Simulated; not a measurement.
**Simulated STM of Pt(310)**

Aim: Tersoff-Hamann images and vacuum spectra of Pt(310).

Main program and level: unnamed code; plane-wave DFT, PBEsol, built-in PAW, in the first sound run; inputs show where later runs differ.

### 1. Starting point

The cell holds 15 atoms: 15 Pt. Cell: a = 3.920 Å, b = 6.198 Å, c = 25.677 Å, α = 90.0°, β = 90.0°, γ = 90.0°. Vacuum lies along c.

### 2. Relaxation

The structure is relaxed first, because levels and dipoles at a surface follow the positions of the outer atoms.

input.yaml

```yaml
crystal:
  lattice:
    - [3.92, 0.0, 0.0]
    - [0.0, 6.19806421, 0.0]
    - [0.0, 0.0, 25.6772898995]
  atoms:
    - { symbol: Pt, position: [0.5, 0.9, 0.3310318197] }
    - { symbol: Pt, position: [0.0, 0.2, 0.3551701312] }
    - { symbol: Pt, position: [0.5, 0.5, 0.3793084426] }
    - { symbol: Pt, position: [0.0, 0.8, 0.4034467541] }
    - { symbol: Pt, position: [0.5, 0.1, 0.4275850656] }
    - { symbol: Pt, position: [0.0, 0.4, 0.4517233771] }
    - { symbol: Pt, position: [0.5, 0.7, 0.4758616885] }
    - { symbol: Pt, position: [0.0, 0.0, 0.5] }
    - { symbol: Pt, position: [0.5, 0.3, 0.5241383115] }
    - { symbol: Pt, position: [0.0, 0.6, 0.5482766229] }
    - { symbol: Pt, position: [0.5, 0.9, 0.5724149344] }
    - { symbol: Pt, position: [0.0, 0.2, 0.5965532459] }
    - { symbol: Pt, position: [0.5, 0.5, 0.6206915574] }
    - { symbol: Pt, position: [0.0, 0.8, 0.6448298688] }
    - { symbol: Pt, position: [0.5, 0.1, 0.6689681803] }
kpoints:
  mp_grid: { grid: [7, 5, 1] }
hamiltonian:
  xc: pbesol
scf:
  occupations: { method: fermi_dirac, width: 0.1 }
  convergence: { dr2_threshold: 1.0e-08 }
efield:
  axis: 3
  dipole_correction: true
  ramp_position: 0.97
  ramp_width: 0.06
relax:
  f_tol: 0.015
  max_steps: 90
  constraints: [{ sites: [0, 1, 2, 3, 4] }]
output:
  write_potential: true
  write_density: true
  volumetric_format: npy
```

Run with:

```console
> dft run input.yaml --threads 4 --pin off --max-ram 6144MiB --backend cpu --events-out ev --progress --plain --runs-dir out
```

Numbers of over 12 decimals in the logs are rounded to 6 here.

Output:

```text
Engine: dft, x86_64-unknown-linux-gnu
Pseudopotentials: kind: paw
Pseudopotential: Pt, paw, valence charge 18, recommended cutoff 420 eV (normal), Pt.paw
Functional definition: PBEsol
  exchange = pbesol_x
  correlation = pbesol_c
Crystal: 15 atoms, lattice volume = 623.866 Å³
Basis set: ecut = 420 eV, 12261 PW (Γ), exchange–correlation on 54×90×360 points (8 copies of the dense FFT grid, shifted against one another)
Bands: 162, of which v1, the nominal top of the filled ones, is band 135 counted from 1 (134 counted from 0)
Symmetry: 2 space group operations
k-points: 12 of 35 (time reversal used)
Non-local potential: Pt, projectors of the file, l = 0: 3, l = 1: 2, l = 2: 2, l = 3: 1
PAW form: soft (Blöchl's): semilocal exchange-correlation on the pseudo side does not see the compensation charge
PAW frozen core: Pt, regenerated for the run's functional, and the local potential with it (the file was generated under x = pbe(κ = 0.804, μ = 0.219515), c = pbe(β = 0.066725))
PAW one-centre angular grid: Pt, 590 points (default); XC on 64 Gauss nodes
Initial density: superposition of atomic densities (neutral atoms: chi_scale 0, normalization atom), corrected by the library's trained network
Initial wavefunctions: pseudopotential atomic-orbital guess
Functional: x = pbesol(κ = 0.804, μ = 0.123457), c = pbesol(β = 0.046)
SCF iter   1: F=—  HF=-185750.288940 eV  |F-HF|=—  |Δ(HF+E_count)|=         —  Δρ=1.10e-2  dr2=5.40e0  ethr=1.77e-3  p=0.000 e·Å  D=3.33e-13 V/Å  ΔV_dip=-0.00 eV  dr2_dipole=5.18e-6  V_vac-E_F(+/−)=5.02/5.02 eV  ⟨swp⟩=7.3  Hψ=8040  notcnv=0  defer=72
efield: sawtooth ramp at fractional position 0.9700 (set: `efield.ramp_position`, or a place that a band, a saddle search or an elastic batch's reference lends), width 0.0600; the density the first Hamiltonian is built on has a dipole p = 0.000 e·Å; the dipole correction subtracts the counter field D = 3.33e-13 V/Å, which shifts the + side's vacuum level by -0.00 eV against the − side's; the planar-averaged density in the ramp window peaks in size at 7.3e-6 e/Å³
preconditioner: auto → LDOS  [metal: Δε(μ)=0.003 eV  Ē_g=7.080 eV  σ=0.100 eV  W_gap=0.01  n_scr=148 (ndim 8)  ℏωp=18.2 eV  f_vac=0.574  D(μ)=26.54/eV (n_scr^D=236)  β→1.0]
SCF iter   2: F=—  HF=-185750.150021 eV  |F-HF|=—  |Δ(HF+E_count)|=   1.39e-1  Δρ=5.14e-3  dr2=4.59e-1  ethr=1.77e-3  p=0.000 e·Å  D=1.22e-5 V/Å  ΔV_dip=-0.00 eV  dr2_dipole=5.26e-6  V_vac-E_F(+/−)=5.40/5.40 eV  ⟨swp⟩=2.0  Hψ=2363  notcnv=0  defer=127
SCF iter   3: F=—  HF=-185750.132482 eV  |F-HF|=—  |Δ(HF+E_count)|=   1.75e-2  Δρ=2.52e-3  dr2=1.41e-1  ethr=1.70e-4  p=0.000 e·Å  D=3.26e-7 V/Å  ΔV_dip=-0.00 eV  dr2_dipole=9.02e-8  V_vac-E_F(+/−)=5.37/5.37 eV  ⟨swp⟩=2.0  Hψ=2805  notcnv=0  defer=129
SCF iter   4: F=—  HF=-185750.120225 eV  |F-HF|=—  |Δ(HF+E_count)|=   1.23e-2  Δρ=6.04e-4  dr2=3.90e-3  ethr=5.21e-5  p=-0.000 e·Å  D=-3.21e-7 V/Å  ΔV_dip=0.00 eV  dr2_dipole=1.23e-8  V_vac-E_F(+/−)=5.43/5.43 eV  ⟨swp⟩=2.0  Hψ=2614  notcnv=0  defer=129
SCF iter   5: F=—  HF=-185750.119964 eV  |F-HF|=—  |Δ(HF+E_count)|=   2.61e-4  Δρ=2.94e-4  dr2=1.57e-3  ethr=1.44e-6  p=0.000 e·Å  D=2.42e-9 V/Å  ΔV_dip=-0.00 eV  dr2_dipole=6.67e-10  V_vac-E_F(+/−)=5.42/5.42 eV  ⟨swp⟩=3.2  Hψ=3346  notcnv=0  defer=129
SCF iter   6: F=—  HF=-185750.119880 eV  |F-HF|=—  |Δ(HF+E_count)|=   8.46e-5  Δρ=1.57e-4  dr2=3.52e-4  ethr=5.82e-7  p=-0.000 e·Å  D=-5.01e-8 V/Å  ΔV_dip=0.00 eV  dr2_dipole=6.15e-10  V_vac-E_F(+/−)=5.42/5.42 eV  ⟨swp⟩=1.8  Hψ=2361  notcnv=0  defer=129
SCF iter   7: F=—  HF=-185750.119843 eV  |F-HF|=—  |Δ(HF+E_count)|=   3.64e-5  Δρ=5.90e-5  dr2=4.64e-5  ethr=1.30e-7  p=-0.000 e·Å  D=-4.09e-8 V/Å  ΔV_dip=0.00 eV  dr2_dipole=2.39e-10  V_vac-E_F(+/−)=5.42/5.42 eV  ⟨swp⟩=1.6  Hψ=2158  notcnv=0  defer=129
SCF iter   8: F=—  HF=-185750.119845 eV  |F-HF|=—  |Δ(HF+E_count)|=   1.95e-6  Δρ=1.77e-5  dr2=3.68e-6  ethr=1.72e-8  p=0.000 e·Å  D=6.18e-9 V/Å  ΔV_dip=-0.00 eV  dr2_dipole=1.39e-12  V_vac-E_F(+/−)=5.42/5.42 eV  ⟨swp⟩=2.1  Hψ=2765  notcnv=0  defer=129
SCF iter   9: F=—  HF=-185750.118737 eV  |F-HF|=—  |Δ(HF+E_count)|=   1.11e-3  Δρ=8.19e-6  dr2=1.14e-6  ethr=1.36e-9  p=0.000 e·Å  D=7.80e-9 V/Å  ΔV_dip=-0.00 eV  dr2_dipole=7.82e-14  V_vac-E_F(+/−)=5.42/5.42 eV  ⟨swp⟩=2.0  Hψ=2785  notcnv=0  defer=128
SCF iter  10: F=—  HF=-185750.118737 eV  |F-HF|=—  |Δ(HF+E_count)|=   2.20e-7  Δρ=4.35e-6  dr2=2.84e-7  ethr=4.21e-10  p=0.000 e·Å  D=3.74e-9 V/Å  ΔV_dip=-0.00 eV  dr2_dipole=5.54e-13  V_vac-E_F(+/−)=5.42/5.42 eV  ⟨swp⟩=2.1  Hψ=2700  notcnv=0  defer=128
SCF iter  11: F=—  HF=-185750.118737 eV  |F-HF|=—  |Δ(HF+E_count)|=   5.91e-8  Δρ=1.55e-6  dr2=2.76e-8  ethr=1.05e-10  p=0.000 e·Å  D=2.05e-9 V/Å  ΔV_dip=-0.00 eV  dr2_dipole=5.12e-14  V_vac-E_F(+/−)=5.42/5.42 eV  ⟨swp⟩=2.1  Hψ=2673  notcnv=0  defer=128
SCF iter  12: F=-185750.118737 eV  HF=-185750.118737 eV  |F-HF|=1.39e-8  |Δ(HF+E_count)|=   6.51e-8  Δρ=6.21e-7  dr2=6.42e-9  ethr=3.70e-12  p=0.000 e·Å  D=6.95e-10 V/Å  ΔV_dip=-0.00 eV  dr2_dipole=1.75e-17  V_vac-E_F(+/−)=5.42/5.42 eV  ⟨swp⟩=9.8  Hψ=13187  notcnv=0
SCF 1 converged in 12 iterations: F = -185750.118737 eV  dr2 = 6.42e-9
  greatest PAW one-centre occupation: 1.000 electrons in one spin orbital (limit 2), on the Pt atom at site 6 (counted from 0), in its partial waves of l = 0
relax step   1: F+E_penalty+E_count = -185750.11873732 eV  Δ(F+E_penalty+E_count) = +0.000e0 eV  max|allowed force component| = 1.518e0 eV/Å  Δτ_max = 0.0000 Å  (12 SCF iters, accepted)
Initial density: handed on by an earlier stage of this run
Initial wavefunctions: those handed on with the density
iter 1 solved again at ethr=1.79e-3 eV; its pass at ethr=3.10e-3 eV (dr2=4.83e0 eV) is discarded
SCF iter   1: F=—  HF=-185750.463809 eV  |F-HF|=—  |Δ(HF+E_count)|=         —  Δρ=1.15e-2  dr2=4.17e0  ethr=1.79e-3  p=-0.000 e·Å  D=-1.12e-7 V/Å  ΔV_dip=0.00 eV  dr2_dipole=1.34e0  V_vac-E_F(+/−)=5.39/5.39 eV  ⟨swp⟩=1.0  Hψ=6316  notcnv=0  defer=132
efield: sawtooth ramp at fractional position 0.9700 (set: `efield.ramp_position`, or a place that a band, a saddle search or an elastic batch's reference lends), width 0.0600; the density the first Hamiltonian is built on has a dipole p = -0.000 e·Å; the dipole correction subtracts the counter field D = -1.12e-7 V/Å, which shifts the + side's vacuum level by +0.00 eV against the − side's; the planar-averaged density in the ramp window peaks in size at 1.2e-6 e/Å³
[...]
SCF iter   1: F=—  HF=-185750.439638 eV  |F-HF|=—  |Δ(HF+E_count)|=         —  Δρ=6.28e-3  dr2=2.03e-1  ethr=4.88e-4  p=-0.010 e·Å  D=-3.00e-3 V/Å  ΔV_dip=0.08 eV  dr2_dipole=3.35e-2  V_vac-E_F(+/−)=5.47/5.39 eV  ⟨swp⟩=4.7  Hψ=4720  notcnv=0  defer=129
efield: sawtooth ramp at fractional position 0.9700 (set: `efield.ramp_position`, or a place that a band, a saddle search or an elastic batch's reference lends), width 0.0600; the density the first Hamiltonian is built on has a dipole p = -0.010 e·Å; the dipole correction subtracts the counter field D = -3.00e-3 V/Å, which shifts the + side's vacuum level by +0.08 eV against the − side's; the planar-averaged density in the ramp window peaks in size at 2.6e-6 e/Å³
preconditioner: auto → LDOS  [metal: Δε(μ)=0.007 eV  Ē_g=7.270 eV  σ=0.100 eV  W_gap=0.02  n_scr=148 (ndim 8)  ℏωp=18.2 eV  f_vac=0.580  D(μ)=26.51/eV (n_scr^D=236)  β→1.0]
SCF iter   2: F=—  HF=-185750.420620 eV  |F-HF|=—  |Δ(HF+E_count)|=   1.90e-2  Δρ=2.47e-3  dr2=5.80e-2  ethr=7.51e-5  p=-0.009 e·Å  D=-2.68e-3 V/Å  ΔV_dip=0.07 eV  dr2_dipole=3.49e-3  V_vac-E_F(+/−)=5.47/5.40 eV  ⟨swp⟩=2.5  Hψ=4073  notcnv=0  defer=128
SCF iter   3: F=—  HF=-185750.405126 eV  |F-HF|=—  |Δ(HF+E_count)|=   1.55e-2  Δρ=8.36e-4  dr2=9.05e-3  ethr=2.15e-5  p=-0.008 e·Å  D=-2.28e-3 V/Å  ΔV_dip=0.06 eV  dr2_dipole=2.49e-6  V_vac-E_F(+/−)=5.46/5.40 eV  ⟨swp⟩=2.8  Hψ=3676  notcnv=0  defer=128
SCF iter   4: F=—  HF=-185750.403258 eV  |F-HF|=—  |Δ(HF+E_count)|=   1.87e-3  Δρ=2.53e-4  dr2=7.53e-4  ethr=3.35e-6  p=-0.009 e·Å  D=-2.58e-3 V/Å  ΔV_dip=0.07 eV  dr2_dipole=1.86e-5  V_vac-E_F(+/−)=5.47/5.40 eV  ⟨swp⟩=2.6  Hψ=3317  notcnv=0  defer=128
SCF iter   5: F=—  HF=-185750.403154 eV  |F-HF|=—  |Δ(HF+E_count)|=   1.04e-4  Δρ=1.11e-4  dr2=2.37e-4  ethr=2.79e-7  p=-0.009 e·Å  D=-2.59e-3 V/Å  ΔV_dip=0.07 eV  dr2_dipole=5.77e-6  V_vac-E_F(+/−)=5.47/5.40 eV  ⟨swp⟩=2.3  Hψ=3194  notcnv=0  defer=128
SCF iter   6: F=—  HF=-185750.403135 eV  |F-HF|=—  |Δ(HF+E_count)|=   1.94e-5  Δρ=4.87e-5  dr2=3.27e-5  ethr=8.77e-8  p=-0.009 e·Å  D=-2.63e-3 V/Å  ΔV_dip=0.07 eV  dr2_dipole=6.27e-7  V_vac-E_F(+/−)=5.47/5.40 eV  ⟨swp⟩=1.8  Hψ=2378  notcnv=0  defer=128
SCF iter   7: F=—  HF=-185750.403155 eV  |F-HF|=—  |Δ(HF+E_count)|=   2.00e-5  Δρ=1.91e-5  dr2=5.24e-6  ethr=1.21e-8  p=-0.009 e·Å  D=-2.65e-3 V/Å  ΔV_dip=0.07 eV  dr2_dipole=1.51e-7  V_vac-E_F(+/−)=5.47/5.40 eV  ⟨swp⟩=2.1  Hψ=2632  notcnv=0  defer=128
SCF iter   8: F=—  HF=-185750.402029 eV  |F-HF|=—  |Δ(HF+E_count)|=   1.13e-3  Δρ=7.69e-6  dr2=7.59e-7  ethr=1.94e-9  p=-0.009 e·Å  D=-2.66e-3 V/Å  ΔV_dip=0.07 eV  dr2_dipole=1.16e-8  V_vac-E_F(+/−)=5.47/5.40 eV  ⟨swp⟩=2.2  Hψ=2582  notcnv=0  defer=128
SCF iter   9: F=—  HF=-185750.402029 eV  |F-HF|=—  |Δ(HF+E_count)|=   1.48e-7  Δρ=3.84e-6  dr2=2.03e-7  ethr=2.81e-10  p=-0.009 e·Å  D=-2.65e-3 V/Å  ΔV_dip=0.07 eV  dr2_dipole=5.20e-10  V_vac-E_F(+/−)=5.47/5.40 eV  ⟨swp⟩=2.0  Hψ=2630  notcnv=0  defer=128
SCF iter  10: F=—  HF=-185750.402029 eV  |F-HF|=—  |Δ(HF+E_count)|=   6.22e-8  Δρ=1.73e-6  dr2=3.79e-8  ethr=7.52e-11  p=-0.009 e·Å  D=-2.65e-3 V/Å  ΔV_dip=0.07 eV  dr2_dipole=2.36e-10  V_vac-E_F(+/−)=5.47/5.40 eV  ⟨swp⟩=1.6  Hψ=2163  notcnv=0  defer=128
SCF iter  11: F=-185750.402029 eV  HF=-185750.402029 eV  |F-HF|=7.28e-9  |Δ(HF+E_count)|=   2.26e-8  Δρ=5.76e-7  dr2=4.84e-9  ethr=3.70e-12  p=-0.009 e·Å  D=-2.65e-3 V/Å  ΔV_dip=0.07 eV  dr2_dipole=3.72e-10  V_vac-E_F(+/−)=5.47/5.40 eV  ⟨swp⟩=9.7  Hψ=12905  notcnv=0
SCF 5 converged in 11 iterations: F = -185750.402029 eV  dr2 = 4.84e-9
relax step   5: F+E_penalty+E_count = -185750.40202921 eV  Δ(F+E_penalty+E_count) = -5.182e-3 eV  max|allowed force component| = 1.469e-2 eV/Å  Δτ_max = 0.0460 Å  (11 SCF iters, accepted)
NSCF: frozen V_eff on 12 k-points
the band table was solved once a step of the walk had ended and its energy, with any forces and stress, was formed, with the checks that follow a solve (9521 applications of the Hamiltonian). They found nothing against the state; the energy, forces and stress were not computed again (output.eigenvalues in the input reference)
SCF converged after 11 iterations
Free energy (F): -185750.402029 eV
Harris-Foulkes:  -185750.402029 eV  (|F-HF|=7.28e-9)
Internal energy: -185749.558966 eV  (E = F + TS)
E sigma→0 (E₀):  -185749.980498 eV
Entropy (-TS):   -0.843063 eV (-56.204 meV/atom)
Fermi energy:    4.907988 eV
Dipole field:    D = -0.002635 V/Å  (p = -0.009086 e·Å, saw-weighted, corrected)
Work function:   Φ+ = 5.4711 eV   Φ− = 5.4034 eV
Levels:          The Fermi level and band energies are counted from a zero that moves with the ramp; work functions are not
--- Per-component energies (eV) ---
  E_band       = -6840.792493
  E_kinetic    = 9557.250557
  E_local      = -499419.353619  (includes V_loc(G=0)·N_el)
  E_nonlocal   = 3050.893513
  E_hartree    = 244429.757876
  E_xc         = -3893.103169
  E_vxc        = -4519.891306  (∫ρ·V_xc dr)
  E_paw        = -139747.233029  (= ΣΔE_a)
  E_vpaw       = -4369.197465  (= ΣTr[D̂ρ^β])
  E_aug_tail   = 0.002794  (compensation charges beyond the density's cutoff)
  E_efield     = 0.000012  (sawtooth field / dipole correction)
  E_vefield    = -0.020754  (∫n·V_field dr)
  E_ewald      = 200267.921380
  E_core_change = 4.304718  (= ΣΔE_core)
  E_smearing   = -0.843063  (= −TS)
  E_closure    = 0.000000  (closes the sum)
  Σ components = -185750.402029   (vs F -185750.402029, Δ=0.00e0)
--- Forces (eV/Å), atoms counted from 1 ---
  atom   1  Pt     0.00000000     0.39256409     1.50090030
  atom   2  Pt     0.00000000    -0.23976066     0.30038423
  atom   3  Pt     0.00000000    -0.24030107    -0.50757074
  atom   4  Pt     0.00000000    -0.27249613    -0.98707713
  atom   5  Pt     0.00000000     0.33935616    -0.32196163
  atom   6  Pt     0.00000000     0.00723752    -0.00443860
  atom   7  Pt     0.00000000     0.00186869     0.00821828
  atom   8  Pt     0.00000000    -0.00129263    -0.01468851
  atom   9  Pt     0.00000000    -0.00305645     0.00835292
  atom  10  Pt     0.00000000     0.00303376     0.00289213
  atom  11  Pt     0.00000000    -0.00010316    -0.00227404
  atom  12  Pt     0.00000000     0.01007014     0.00121736
  atom  13  Pt     0.00000000    -0.00495411     0.00884947
  atom  14  Pt     0.00000000     0.00174764     0.00186830
  atom  15  Pt     0.00000000     0.00610207     0.00534287
  max |Σ_I F_I| component: 1.59e-5 eV/Å
--- Band table (eV; the first three rows and the last of 12) ---
  k-point 0: bands = [... 131 lower, 4.6684, 4.7349, 4.7641, 4.7986, 5.0791, 5.1063, 5.1198, 5.3071, ... 23 higher]
  k-point 1: bands = [... 131 lower, 4.6464, 4.7010, 4.8651, 4.9427, 5.0496, 5.0948, 5.1087, 5.2886, ... 23 higher]
  k-point 2: bands = [... 131 lower, 4.7883, 4.8394, 4.8819, 5.0287, 5.0297, 5.2054, 5.2519, 5.2897, ... 23 higher]
  k-point 11: bands = [... 131 lower, 4.7190, 4.7463, 4.7942, 4.8409, 4.8689, 5.0118, 5.1758, 5.3448, ... 23 higher]
--- Relaxed structure (5 steps of the walk, 4 accepted, 0 SCFs on fresh bases) ---
  F+E_penalty+E_count = -185750.40202921 eV   max|allowed force component| = 1.469e-2 eV/Å
  atoms:
    - { symbol: Pt, position: [0.5, 0.900000, 0.331032] }
    - { symbol: Pt, position: [0.0, 0.200000, 0.355170] }
    - { symbol: Pt, position: [0.5, 0.500000, 0.379308] }
    - { symbol: Pt, position: [0.0, 0.800000, 0.403447] }
    - { symbol: Pt, position: [0.5, 0.100000, 0.427585] }
    - { symbol: Pt, position: [0.0, 0.403338, 0.450672] }
    - { symbol: Pt, position: [0.5, 0.704705, 0.474940] }
    - { symbol: Pt, position: [0.0, 0.00874037, 0.500086] }
    - { symbol: Pt, position: [0.5, 0.303697, 0.524199] }
    - { symbol: Pt, position: [0.0, 0.600563, 0.546286] }
    - { symbol: Pt, position: [0.5, 0.901800, 0.568837] }
    - { symbol: Pt, position: [0.0, 0.225932, 0.599088] }
    - { symbol: Pt, position: [0.5, 0.517764, 0.622487] }
    - { symbol: Pt, position: [0.0, 0.812108, 0.639759] }
    - { symbol: Pt, position: [0.5, 0.098119, 0.660043] }
```

It took 2.2 min on 4 threads of Intel Xeon Platinum 8559C (Emerald Rapids), shared host; peak memory 2.4 GiB; 8.4 min of CPU time.

Step by step:

```tsv
step	energy less that of the first step (eV)	largest force component (eV/Å)
1	0.0000	1.5184
2	-0.2300	0.7200
3	-0.2781	0.0926
4	-0.2494	0.2960
5	-0.2833	0.0147
```

Relaxation step 4 was tried and not accepted.

The run keeps the 2 symmetry operations that it works with, so distortions that break them were not tested.

The atoms that moved most (Å):

```tsv
atom	dx	dy	dz	length
Pt15	0.000	-0.012	-0.229	0.229
Pt12	0.000	0.161	0.065	0.173
Pt14	0.000	0.075	-0.130	0.150
Pt13	0.000	0.110	0.046	0.119
Pt11	0.000	0.011	-0.092	0.093
Pt8	0.000	0.054	0.002	0.054
Pt10	0.000	0.003	-0.051	0.051
Pt7	0.000	0.029	-0.024	0.038
```

Numbers from this step:

```
energy at zero smearing        : -185749.9805 eV
work function, upper face      : 5.471 eV
work function, lower face      : 5.403 eV
dipole along the normal        : -0.009086 e·Å
step between the vacuum levels : 0.06767 eV
```

The relaxation took 5 steps and lowered the energy by 0.28 eV; the largest force on the free atoms ends at 0.015 eV/Å.

The work function of the upper face is 5.47 eV.

(Part 1 of 3 ends here.)

[Logs are printed without paths, hosts, clocks, repeated set-up lines and the standing remarks that a program may print on its own settings, such as how far it seeks lower states.]

[Hosts, paths, dates, database ids (printed as entryN), source tags and the programs' standing remarks are cut or masked in the printed files.]
